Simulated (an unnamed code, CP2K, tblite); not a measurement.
## Wurtzite SiC, size series (36 atoms): dynamics in tblite

Aim: move the atoms of wurtzite SiC, size series (36 atoms) with forces from tblite.

Program: tblite 0.8.0. Level of theory: the method is named at each step. Results are calculated unless marked as measured.

### 1. Starting point

The cell holds 36 atoms: 18 Si and 18 C. Cell: a = 9.228 Å, b = 9.228 Å, c = 5.048 Å, α = 90.0°, β = 90.0°, γ = 120.0°. It derives from SiC (wurtzite), repeated 3×3×1. Wurtzite SiC (a = 3.076 Å, c = 5.048 Å), 3 x 3 x 1 conventional cells; ideal positions. Then every atom was moved at random, 0.03 Å r.m.s. a Cartesian component.

### 2. Dynamics at 900 K (GFN1-xTB)

Method: GFN1-xTB tight binding, diagonalisation.

run.py reads:

```python
import numpy as np
from ase.io import read
from ase import units
from ase.md.langevin import Langevin
from ase.md.velocitydistribution import MaxwellBoltzmannDistribution
from tblite.ase import TBLite

atoms = read("structure.xyz")
atoms.calc = TBLite(method="GFN1-xTB", electronic_temperature=580, accuracy=1.0, max_iterations=250, mixer_damping=0.4, verbosity=0)
MaxwellBoltzmannDistribution(atoms, temperature_K=900, rng=np.random.default_rng(575))
dyn = Langevin(atoms, 1.0 * units.fs, temperature_K=900, friction=0.01 / units.fs, trajectory="path.traj", logfile="-", rng=np.random.default_rng(575 + 1000))
dyn.run(150)
print("finished")
```

structure.xyz reads:

```xyz
36
Lattice="9.22800 0.00000 0.00000 -4.61400 7.99168 0.00000 0.00000 0.00000 5.04800" Properties=species:S:1:pos:R:3 pbc="T T T"
Si 9.21753 0.01143 0.02792
C 0.00600 1.75529 0.60596
Si 0.04799 1.76840 2.52718
C 4.56911 7.97098 3.09760
Si -1.52525 2.65556 5.02251
C -1.52133 4.44993 0.64710
Si -1.48986 4.38759 2.52092
C 7.66727 2.67434 3.17272
Si 6.13297 5.34635 5.04013
C -3.08271 7.11931 0.59496
Si -3.10661 7.13146 2.51915
C -3.06591 5.31463 3.14965
Si -1.45198 7.98425 0.04114
C 3.07583 1.83705 0.62459
Si 3.09424 1.79429 2.50916
C -1.57873 7.93590 3.13976
Si 1.57517 2.65731 0.05250
C 1.46827 4.40453 0.66442
Si 1.58062 4.40382 2.52496
C 1.54348 2.60113 3.17731
Si -0.03548 5.32925 0.04573
C 0.03599 7.12155 0.67921
Si -0.04111 7.13377 2.53142
C 0.00900 5.33868 3.12481
Si 1.53854 7.96794 5.00948
C 6.15217 1.76640 0.65266
Si 6.17658 1.79637 2.56595
C 6.14423 0.01622 3.14400
Si 4.60883 2.67721 0.00752
C 4.63712 4.47190 0.67002
Si 4.58239 4.42252 2.56307
C 4.61511 2.63965 3.12168
Si 3.10619 5.29041 5.04548
C 3.07343 7.07032 0.55361
Si 3.04219 7.12906 2.53329
C 3.10891 5.29369 3.10821
```

Started as:

```bash
> OMP_NUM_THREADS=2 python run.py > output.txt
```

The log of the run:

```text
  MaxwellBoltzmannDistribution(atoms, temperature_K=900, rng=np.random.default_rng(575))
  warnings.warn(msg, FutureWarning)
Time[ps]      Etot[eV]     Epot[eV]     Ekin[eV]    T[K]
0.0000       -1935.0030   -1938.7582       3.7552   807.0
0.0010       -1935.0727   -1938.7348       3.6621   787.0
0.0020       -1935.1078   -1938.6410       3.5332   759.3
0.0030       -1935.2035   -1938.4988       3.2953   708.2
0.0040       -1935.0744   -1938.3183       3.2439   697.1
0.0050       -1935.0194   -1938.0985       3.0791   661.7
0.0060       -1935.1298   -1937.8529       2.7232   585.2
0.0070       -1935.0460   -1937.6046       2.5586   549.8
0.0080       -1934.9766   -1937.3477       2.3711   509.5
0.0090       -1934.9181   -1937.1103       2.1922   471.1
0.0100       -1934.7853   -1936.9294       2.1440   460.8
0.0110       -1934.8726   -1936.8361       1.9635   421.9
0.0120       -1934.8221   -1936.8289       2.0068   431.3
0.0130       -1934.8014   -1936.8711       2.0696   444.8
0.0140       -1934.6370   -1936.9513       2.3143   497.3
0.0150       -1934.5645   -1937.0545       2.4900   535.1
0.0160       -1934.4489   -1937.1664       2.7175   584.0
0.0170       -1934.2996   -1937.2657       2.9661   637.4
0.0180       -1934.2651   -1937.3473       3.0823   662.4
0.0190       -1934.2769   -1937.3950       3.1182   670.1
0.0200       -1934.1846   -1937.4162       3.2316   694.5
0.0210       -1934.1785   -1937.4044       3.2259   693.2
0.0220       -1934.0931   -1937.3551       3.2620   701.0
0.0230       -1934.0011   -1937.2747       3.2736   703.5
[...]
0.1430       -1931.9995   -1935.4795       3.4800   747.8
0.1440       -1931.8300   -1935.5842       3.7542   806.8
0.1450       -1931.9518   -1935.7446       3.7928   815.1
0.1460       -1931.9826   -1935.9513       3.9687   852.9
0.1470       -1932.0555   -1936.1868       4.1313   887.8
0.1480       -1931.8344   -1936.4093       4.5750   983.2
0.1490       -1931.8013   -1936.5919       4.7906  1029.5
0.1500       -1931.9580   -1936.7255       4.7675  1024.5
finished
```

Wall time 99 s (2 threads of Arm Neoverse V2, shared host); peak memory 0.1 GiB; 3 min of CPU time.

Banners, paths, timers and routine set-up lines are dropped from the logs unmarked, and long logs keep their key lines alone; longer cuts are marked.

The trajectory, sampled:

```csv
time (fs),T (K),potential (meV/atom)
0.0,807,0.0
10.0,461,50.8
20.0,694,37.3
30.0,556,69.1
40.0,545,67.3
50.0,811,36.7
60.0,649,63.5
70.0,788,59.4
80.0,661,75.8
90.0,893,49.4
100.0,834,83.9
110.0,892,67.0
120.0,776,89.7
130.0,773,72.7
140.0,759,89.7
150.0,1025,56.5
```

Mean square displacement from the first frame to the last: Si 0.014 Å², C 0.019 Å².

Positions (Å) and forces (eV/Å) at 150.0 fs:

```xyz
36
Lattice="9.228 0.000 0.000 -4.614 7.992 0.000 0.000 0.000 5.048" Properties=species:S:1:pos:R:3:forces:R:3 pbc="T T T"
Si    9.175   -0.026   -0.098    0.466    1.378    0.506
C     0.123    1.805    0.583   -2.119   -1.839    0.469
Si    0.170    1.733    2.496   -0.362   -2.676   -0.811
C     4.654    7.763    3.157    0.196    1.737   -3.373
Si   -1.470    2.655    4.970    0.788    0.067   -0.216
C    -1.479    4.448    0.584    0.294   -0.591   -0.924
Si   -1.571    4.256    2.450    0.572    1.434    0.324
C     7.865    2.494    3.062   -2.089    1.372    0.711
Si    6.246    5.317    4.910   -0.856   -0.804   -0.260
C    -3.136    7.102    0.383    0.502   -1.358    2.216
Si   -2.989    6.928    2.314   -0.824    2.048    0.656
C    -3.163    5.233    3.008    2.638   -0.545    0.633
Si   -1.560    7.831   -0.098    1.994    1.477   -0.294
C     3.144    1.644    0.642    0.680   -0.390   -1.274
Si    3.139    1.701    2.494    0.153   -0.699   -0.997
C    -1.480    7.939    3.041   -1.208   -1.044    0.568
Si    1.649    2.495   -0.048    0.945    2.353    0.457
C     1.710    4.398    0.553   -2.256   -2.016    0.743
Si    1.553    4.395    2.492   -0.593   -0.984   -0.529
C     1.677    2.519    3.164   -0.885    2.336   -0.531
Si    0.157    5.243   -0.112   -1.000   -0.685    0.411
C     0.045    6.969    0.534   -0.180    1.287   -0.067
Si   -0.004    7.054    2.433    1.311   -0.125   -0.539
C    -0.059    5.295    3.066    0.637   -1.340   -0.086
Si    1.615    7.868    4.962   -2.469    2.240   -1.857
C     6.227    1.774    0.464   -0.384   -1.078    0.290
Si    6.188    1.865    2.359    0.821   -2.328    0.502
C     6.216   -0.039    2.935   -1.556    1.247    1.587
Si    4.638    2.597   -0.098   -0.136   -0.133   -0.187
C     4.665    4.399    0.451    0.357   -0.029    0.007
Si    4.653    4.358    2.313   -2.162   -0.386    0.842
C     4.617    2.586    3.044    1.171    1.187    0.495
Si    3.114    5.312    4.964    1.392   -0.452   -1.564
C     3.078    7.052    0.480    1.348   -0.370    1.471
Si    3.048    7.015    2.369    1.696    0.378    0.311
C     3.066    5.287    3.042    1.118   -0.670    0.309
```

Mean square displacement against time lag:

```csv
time lag (fs),C (Å²),Si (Å²)
1.0,1.6e-4,6.0e-5
4.0,0.00247,9.3e-4
7.0,0.00703,0.00272
10.0,0.0129,0.00526
13.0,0.0192,0.00831
16.0,0.0247,0.0117
19.0,0.0288,0.0151
22.0,0.0310,0.0184
25.0,0.0312,0.0215
28.0,0.0298,0.0242
31.0,0.0275,0.0266
34.0,0.0253,0.0287
38.0,0.0236,0.0311
41.0,0.0240,0.0326
44.0,0.0261,0.0339
47.0,0.0295,0.0351
50.0,0.0337,0.0361
53.0,0.0381,0.0370
56.0,0.0418,0.0376
59.0,0.0444,0.0380
62.0,0.0457,0.0383
65.0,0.0456,0.0383
68.0,0.0442,0.0382
71.0,0.0419,0.0380
75.0,0.0385,0.0377
```

### 3. Local order late in the run (GFN1-xTB)

The g(r) is a mean over frames of the second half; bonds, counts and rings are those of the last frame.

Density 3.22 g/cm³, 10.34 Å³ an atom.

Mean of 14 frames. Pair distribution functions g(r), in bins of 0.2 Å:

```csv
r (Å),total,C-C,C-Si,Si-Si
1.70,0.39,0.00,0.78,0.00
1.90,3.99,0.00,7.97,0.00
2.10,0.24,0.00,0.49,0.00
2.30,0.00,0.00,0.00,0.00
2.50,0.00,0.00,0.00,0.00
2.70,0.01,0.03,0.00,0.02
2.90,1.16,2.29,0.01,2.33
3.10,3.72,6.83,0.59,6.87
3.30,0.81,1.26,0.39,1.20
3.50,1.25,0.01,2.51,0.00
3.70,1.40,0.00,2.79,0.00
3.90,0.11,0.00,0.22,0.00
4.10,0.15,0.29,0.07,0.17
4.30,1.31,1.36,1.22,1.46
4.50,1.15,0.91,1.37,0.94
4.70,1.12,0.04,2.21,0.02
4.90,0.48,0.01,0.95,0.01
5.10,0.66,1.33,0.01,1.28
5.30,1.58,3.12,0.03,3.14
5.50,1.04,1.38,0.70,1.42
5.70,0.93,0.53,1.35,0.50
5.90,1.30,1.78,0.79,1.81
6.10,1.15,1.43,0.88,1.42
6.30,1.12,0.42,1.84,0.41
6.50,1.09,0.01,2.17,0.02
6.70,0.61,0.52,0.72,0.47
6.90,1.12,1.24,0.97,1.31
7.10,0.59,0.58,0.61,0.55
```

Bonds by pair of elements; cutoffs follow the first minimum of g(r), held within bounds set by covalent radii, and pairs that aren't listed don't count as bonded:

```csv
pair A-B,cutoff (Å),bonds,mean length (Å),spread (Å),shortest (Å),B about A,A about B
C-Si,2.28,72,1.89,0.062,1.77,4,4
```

How many atoms have how many bonded neighbours:

```csv
element,mean,4
C,4,18
Si,4,18
```

Rings of the network by King's shortest-path rule, up to 12 atoms, one path for each pair of neighbours; H, halogens, alkali and alkaline-earth atoms are left out, and the last column divides by all other atoms, bonded or not:

```csv
ring size (atoms),rings,per network atom
6,68,1.89
```

### 4. Results

```yaml
mean_temperature_second_half_gfn1_xtb: 808.7 K
```

**Reading.** The trajectory (GFN1-xTB): over the second half of 150 fs the temperature averages 809 K with swings of 88 K r.m.s. From first frame to last C has the largest mean square displacement, 0.019 Å² at the end; the farthest move is 0.22 Å. The run spans 0.15 ps, too short for its means to be equilibrium values. All rings counted have 6 atoms. The cell is under 6 Å thick along one periodic direction, so every atom has periodic images of itself close by, which move with it and show among its neighbours and in g(r).

[Also dropped from logs without a mark: logging warnings of Python, and SIESTA's first energy breakdown and zero terms.]

[Logs are printed without paths, hosts, clocks, repeated set-up lines and the standing remarks that a program may print on its own settings, such as how far it seeks lower states.]

[Hosts, paths, dates, database ids (printed as entryN), source tags and the programs' standing remarks are cut or masked in the printed files.]
